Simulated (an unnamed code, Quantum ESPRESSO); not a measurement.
# Band edges of Cl-SnSn-Cl chair, 1 layer under strain, part 2 of 2

Aim: band edges, gap and stiffness of Cl-SnSn-Cl chair, 1 layer under biaxial strain.

Quantum ESPRESSO 7.5; plane-wave DFT, PBE, GBRV ultrasoft pseudopotentials; geometry by the unnamed code with PAW datasets.

So far: Starting point; Geometry from the unnamed code.

## (3) The script

Under ESM bc1 levels count from the vacuum, or from the mean of the two vacuum levels where the sheet has a dipole, so band edges at unlike strains can be compared.

Level of this step: plane-wave DFT, PBE, GBRV ultrasoft pseudopotentials (Quantum ESPRESSO 7.5).

run.py reads:

```python
import json
import numpy as np
from ase import Atoms
from ase.calculators.espresso import Espresso, EspressoProfile

profile = EspressoProfile(command='mpirun -n 4 pw.x -nk 4', pseudo_dir='../pseudo')
pseudopotentials = {'Cl': 'cl_pbe_v1.4.uspp.F.UPF', 'Sn': 'sn_pbe_v1.4.uspp.F.UPF'}
system = {'ecutwfc': 40, 'ecutrho': 200, 'occupations': 'smearing', 'smearing': 'fd', 'degauss': 0.002}


def calculator(name, kpts, **extra):
    data = dict(control=dict(tprnfor=True, verbosity='high', disk_io='none'),
                system=system | extra,
                electrons=dict(conv_thr=1e-09, mixing_beta=0.4, mixing_mode='plain',
                               electron_maxstep=100))
    return Espresso(profile=profile, directory=name, pseudopotentials=pseudopotentials, kpts=kpts, input_data=data)


def centre(atoms):
    z = atoms.positions[:, 2]
    atoms.positions[:, 2] -= (z.max() + z.min()) / 2  # ESM wants the slab about z = 0
    return atoms

sheet = Atoms(
    ['Cl', 'Sn', 'Sn', 'Cl'],
    scaled_positions=[
        [0.6666666667, 0.3333333333, 0.3695050002],
        [0.6666666667, 0.3333333333, 0.4841139456],
        [0.3333333333, 0.6666666667, 0.5158860474],
        [0.3333333333, 0.6666666667, 0.6304950068]],
    cell=[
        [4.950873869299, 0.000000000000, 0.000000000000],
        [-2.475436934649, 4.287582541745, 0.000000000000],
        [0.000000000000, 0.000000000000, 20.746666666700]],
    pbc=True)

rows = []
for strain in [-0.03, -0.015, 0.0, 0.015, 0.03]:
    atoms = sheet.copy()
    atoms.set_cell(sheet.cell.array * [[1 + strain], [1 + strain], [1]], scale_atoms=True)
    atoms = centre(atoms)
    atoms.calc = calculator(f's{strain:+.3f}', (12, 12, 1), assume_isolated='esm', esm_bc='bc1', nbnd=25)
    energy = atoms.get_potential_energy()
    levels = np.array([atoms.calc.get_eigenvalues(kpt=i) for i in range(len(atoms.calc.get_ibz_k_points()))])
    top, bottom = levels[:, 20].max(), levels[:, 21].min()
    direct = (levels[:, 21] - levels[:, 20]).min()
    rows.append([strain, energy, top, bottom, direct])
    print(f'strain {strain:+.3f}: E = {energy:.5f} eV, valence top {top:.3f}, conduction bottom {bottom:.3f}, '
          f'gap {bottom - top:.3f}, least direct gap {direct:.3f} eV')

x, energy, top, bottom, direct = np.array(rows).T
area = np.linalg.norm(np.cross(*sheet.cell[:2]))
stiffness = np.polyfit(x, energy, 2)[0] / area * 16.0218  # C11 + C12, heights clamped
print(f'valence and conduction edges move by {np.polyfit(x, top, 1)[0]:.2f} and {np.polyfit(x, bottom, 1)[0]:.2f} eV per unit biaxial strain')
print(f'C11 + C12 with clamped heights: {stiffness:.1f} N/m')
json.dump(dict(rows=rows, stiffness=stiffness), open('result.json', 'w'))
```

Command:

```bash
OMP_NUM_THREADS=1 python run.py
```

What it wrote:

```text
strain -0.030: E = -5241.32542 eV, valence top -6.468, conduction bottom -6.468, gap 0.000, least direct gap 0.000 eV
strain -0.015: E = -5241.35243 eV, valence top -6.455, conduction bottom -6.455, gap 0.000, least direct gap 0.000 eV
strain +0.000: E = -5241.35839 eV, valence top -6.437, conduction bottom -6.437, gap 0.000, least direct gap 0.000 eV
strain +0.015: E = -5241.34674 eV, valence top -6.412, conduction bottom -6.412, gap 0.000, least direct gap 0.000 eV
strain +0.030: E = -5241.32039 eV, valence top -6.384, conduction bottom -6.384, gap 0.000, least direct gap 0.000 eV
valence and conduction edges move by 1.40 and 1.40 eV per unit biaxial strain
C11 + C12 with clamped heights: 29.8 N/m
```

The input that ASE wrote for the first run, and its log:

```
&CONTROL
   verbosity        = 'high'
   tprnfor          = .true.
   disk_io          = 'none'
   pseudo_dir       = '../pseudo'
/
&SYSTEM
   nbnd             = 25
   ecutwfc          = 40
   ecutrho          = 200
   occupations      = 'smearing'
   degauss          = 0.002
   smearing         = 'fd'
   assume_isolated  = 'esm'
   esm_bc           = 'bc1'
   ntyp             = 2
   nat              = 4
   ibrav            = 0
/
&ELECTRONS
   electron_maxstep = 100
   conv_thr         = 1e-09
   mixing_mode      = 'plain'
   mixing_beta      = 0.4
/
&IONS
/
&CELL
/
&FCP
/
&RISM
/
ATOMIC_SPECIES
Cl 35.45 cl_pbe_v1.4.uspp.F.UPF
Sn 118.71 sn_pbe_v1.4.uspp.F.UPF

K_POINTS automatic
12 12 1  0 0 0

CELL_PARAMETERS angstrom
4.80234765322003 0.00000000000000 0.00000000000000
-2.40117382660953 4.15895506549265 0.00000000000000
0.00000000000000 0.00000000000000 20.74666666670000

ATOMIC_POSITIONS angstrom
Cl 2.4011738269 1.3863183550 -2.7073363351  
Sn 2.4011738269 1.3863183550 -0.3295827479  
Sn -0.0000000002 2.7726367105 0.3295824574  
Cl -0.0000000002 2.7726367105 2.7073363351
```

```text
Program PWSCF v.7.5 starts
[citation notice left out]

     Parallel version (MPI & OpenMP), running on       4 processor cores
     Number of MPI processes:                 4
     Threads/MPI process:                     1

     MPI processes distributed on     1 nodes
[... 1 line left out ...]

Warning: card &CELL ignored
Warning: card &FCP ignored
Warning: card &RISM ignored

     Current dimensions of program PWSCF are:
     Max number of different atomic species (ntypx) = 10
     Max number of k-points (npk) =  40000
     Max angular momentum in pseudopotentials (lmaxx) =  4
     Message from routine setup:
     using ibrav=0 with symmetry is DISCOURAGED, use correct ibrav instead

     K-points division:     npool     =       4
     Subspace diagonalization in iterative solution of the eigenvalue problem:
     a serial algorithm will be used

     G-vector sticks info
     --------------------
     sticks:   dense  smooth     PW     G-vecs:    dense   smooth      PW
     Sum        1135     913    253               133575    95605   14725

     Using Slab Decomposition

     bravais-lattice index     =            0
     lattice parameter (alat)  =       9.0751  a.u.
     unit-cell volume          =    2796.2935 (a.u.)^3
     number of atoms/cell      =            4
     number of atomic types    =            2
     number of electrons       =        42.00
     number of Kohn-Sham states=           25
     kinetic-energy cutoff     =      40.0000  Ry
     charge density cutoff     =     200.0000  Ry
     scf convergence threshold =      1.0E-09
     mixing beta               =       0.4000
     number of iterations used =            8  plain     mixing
     Exchange-correlation=  SLA  PW   PBX  PBC
                           (   1   4   3   4   0   0   0)

     Effective Screening Medium Method
     =================================
     Boundary Conditions: Vacuum-Slab-Vacuum
     total charge in unit cell        =   0.0000
     grid points for fit at edges     =        4

[... 10 lines left out ...]
     PseudoPot. # 1 for Cl read from file:
     ../pseudo/cl_pbe_v1.4.uspp.F.UPF
     Pseudo is Ultrasoft + core correction, Zval =  7.0
     Generated by new atomic code, or converted to UPF format
     Using radial grid of  909 points,  6 beta functions with:
                l(1) =   0
                l(2) =   0
                l(3) =   1
                l(4) =   1
                l(5) =   2
                l(6) =   2
     Q(r) pseudized with  8 coefficients,  rinner =    1.300   1.300   1.300
                                                       1.300   1.300

     PseudoPot. # 2 for Sn read from file:
     ../pseudo/sn_pbe_v1.4.uspp.F.UPF
     Pseudo is Ultrasoft + core correction, Zval = 14.0
     Generated by new atomic code, or converted to UPF format
     Using radial grid of  891 points,  6 beta functions with:
                l(1) =   0
[... 782 lines left out ...]
     estimated scf accuracy    <          2.3E-10 Ry
     smearing contrib. (-TS)   =      -0.00005955 Ry
     internal energy E=F+TS    =    -385.23028750 Ry

     The total energy is F=E-TS. E is the sum of the following terms:
     one-electron contribution =     907.95885583 Ry
     hartree contribution      =    -449.69212865 Ry
     xc contribution           =    -104.81778063 Ry
     ewald contribution        =    -738.67923405 Ry

     convergence has been achieved in  26 iterations

     negative rho (up, down):  2.729E-02 0.000E+00

     Forces acting on atoms (cartesian axes, Ry/au):

     atom    1 type  1   force =     0.00000000    0.00000000    0.00084322
     atom    2 type  2   force =     0.00000000   -0.00000000   -0.00858794
     atom    3 type  2   force =     0.00000000    0.00000000    0.00858794
     atom    4 type  1   force =     0.00000000   -0.00000000   -0.00084322
     The non-local contrib.  to forces
     atom    1 type  1   force =     0.00000000    0.00000000    0.27384663
     atom    2 type  2   force =     0.00000000   -0.00000000   -0.22700147
     atom    3 type  2   force =     0.00000000    0.00000000    0.22700147
     atom    4 type  1   force =     0.00000000   -0.00000000   -0.27384663
     The ionic contribution  to forces
     atom    1 type  1   force =    -0.00000000    0.00000000  -45.81823420
     atom    2 type  2   force =    -0.00000000    0.00000000  -10.62003591
     atom    3 type  2   force =     0.00000000   -0.00000000   10.62003720
     atom    4 type  1   force =     0.00000000   -0.00000000   45.81823290
     The local contribution  to forces
     atom    1 type  1   force =    -0.00000001    0.00000000   45.55117264
     atom    2 type  2   force =    -0.00000005    0.00000003   10.83670384
     atom    3 type  2   force =     0.00000003   -0.00000003  -10.83664621
     atom    4 type  1   force =     0.00000000   -0.00000000  -45.55117244
     The core correction contribution to forces
     atom    1 type  1   force =     0.00000000   -0.00000000   -0.00596958
     atom    2 type  2   force =    -0.00000000    0.00000000    0.00182970
     atom    3 type  2   force =     0.00000000   -0.00000000   -0.00182517
     atom    4 type  1   force =    -0.00000000    0.00000000    0.00596958
     The Hubbard contrib.    to forces
     atom    1 type  1   force =     0.00000000    0.00000000    0.00000000
     atom    2 type  2   force =     0.00000000    0.00000000    0.00000000
     atom    3 type  2   force =     0.00000000    0.00000000    0.00000000
     atom    4 type  1   force =     0.00000000    0.00000000    0.00000000
     The SCF correction term to forces
     atom    1 type  1   force =     0.00000000    0.00000000    0.00002718
     atom    2 type  2   force =     0.00000000   -0.00000000   -0.00005236
     atom    3 type  2   force =     0.00000000    0.00000000    0.00005236
     atom    4 type  1   force =     0.00000000   -0.00000000   -0.00002718

     Total force =     0.012204     Total SCF correction =     0.000083
     Message from routine punch:
     Nothing written, as per user request (disk_io='none')

[... 1 line left out ...]

[... 1 line left out ...]

[... 1 line left out ...]

[... 3 lines left out ...]

[... 1 line left out ...]

[... 2 lines left out ...]

[... 1 line left out ...]

[... 1 line left out ...]

=------------------------------------------------------------------------------=
   JOB DONE.
=------------------------------------------------------------------------------=
```

Numbers from this step:

```
biaxial stiffness : 29.79 N/m
```

Band edge from the vacuum level against biaxial strain:

```tsv
biaxial strain (%)	valence top (eV)	conduction bottom (eV)
-3.00	-6.47	-6.47
-1.50	-6.46	-6.46
0.00	-6.44	-6.44
1.50	-6.41	-6.41
3.00	-6.38	-6.38
```

Gap against biaxial strain:

```tsv
biaxial strain (%)	on the mesh (eV)	least direct (eV)
-3.00	0	0
-1.50	0	0
0.00	0	0
1.50	0	0
3.00	0	0
```

Table of energy over the lowest by biaxial strain:

```tsv
biaxial strain (%)	energy over the lowest (meV)
-3.00	33.0
-1.50	5.96
0.00	0
1.50	11.7
3.00	38.0
```

## (4) Running the series: LDA, GBRV ultrasoft

Level of this step: plane-wave DFT, LDA, GBRV ultrasoft pseudopotentials (Quantum ESPRESSO 7.5).

run.py is the input of step 3 with these lines changed:

```diff
@@ -6,3 +6,3 @@
 profile = EspressoProfile(command='mpirun -n 4 pw.x -nk 4', pseudo_dir='../pseudo')
-pseudopotentials = {'Cl': 'cl_pbe_v1.4.uspp.F.UPF', 'Sn': 'sn_pbe_v1.4.uspp.F.UPF'}
+pseudopotentials = {'Cl': 'cl_lda_v1.4.uspp.F.UPF', 'Sn': 'sn_lda_v1.4.uspp.F.UPF'}
 system = {'ecutwfc': 40, 'ecutrho': 200, 'occupations': 'smearing', 'smearing': 'fd', 'degauss': 0.002}
```

Command:

```bash
OMP_NUM_THREADS=1 python run.py
```

What it wrote:

```text
strain -0.030: E = -5231.22658 eV, valence top -6.640, conduction bottom -6.640, gap 0.000, least direct gap 0.000 eV
strain -0.015: E = -5231.20257 eV, valence top -6.627, conduction bottom -6.627, gap 0.000, least direct gap 0.000 eV
strain +0.000: E = -5231.16104 eV, valence top -6.609, conduction bottom -6.609, gap 0.000, least direct gap 0.000 eV
strain +0.015: E = -5231.10520 eV, valence top -6.585, conduction bottom -6.585, gap 0.000, least direct gap 0.000 eV
strain +0.030: E = -5231.03774 eV, valence top -6.557, conduction bottom -6.557, gap 0.000, least direct gap 0.000 eV
valence and conduction edges move by 1.39 and 1.39 eV per unit biaxial strain
C11 + C12 with clamped heights: 24.3 N/m
```

This step gave:

```
biaxial stiffness : 24.25 N/m
```

The band edge from the vacuum level by biaxial strain:

```tsv
biaxial strain (%)	valence top (eV)	conduction bottom (eV)
-3.00	-6.64	-6.64
-1.50	-6.63	-6.63
0.00	-6.61	-6.61
1.50	-6.58	-6.58
3.00	-6.56	-6.56
```

Table of gap by biaxial strain:

```tsv
biaxial strain (%)	on the mesh (eV)	least direct (eV)
-3.00	0	0
-1.50	0	0
0.00	0	0
1.50	0	0
3.00	0	0
```

Table of energy over the lowest by biaxial strain:

```tsv
biaxial strain (%)	energy over the lowest (meV)
-3.00	0
-1.50	24.0
0.00	65.5
1.50	121
3.00	189
```

## (5) The arithmetic

Under equal strain ε in the plane, E = A (C11 + C12) ε². From the points at ±1.5 %: d²E/dε² = (5.96 + 11.65 − 2 × 0.00) meV / 0.015² = 78 eV, and 78/(2 × 21.227 Å²) × 16.02 = 30 N/m.

## (6) What came out

```json
{
 "C11 + C12, heights clamped, PBE, GBRV ultrasoft": "30 N/m",
 "C11 + C12, heights clamped, LDA, GBRV ultrasoft": "24 N/m"
}
```

The sheet's biaxial stiffness comes to 30 N/m (PBE, GBRV ultrasoft). Valence and conduction bands touch at every strain; there is no gap. Heights are clamped under strain, which makes a sheet with several atomic planes too stiff. Zero strain is the PBE cell; under LDA the energy is lowest at or beyond the end of the range, so its stiffness is taken away from its own minimum. Semilocal gaps are too small. Spin-orbit coupling is left out; depending on the atoms that carry the levels of interest, it can split and shift them by tens to hundreds of meV.

[Logs are printed without paths, hosts, clocks, repeated set-up lines and the standing remarks that a program may print on its own settings, such as how far it seeks lower states.]

[Hosts, paths, dates, database ids (printed as entryN), source tags and the programs' standing remarks are cut or masked in the printed files.]

[Maps of the electrostatic potential energy from the unnamed code leave out the sawtooth potential of an applied field or a dipole correction, so their vacuum need not be flat; planar profiles and work functions include it.]
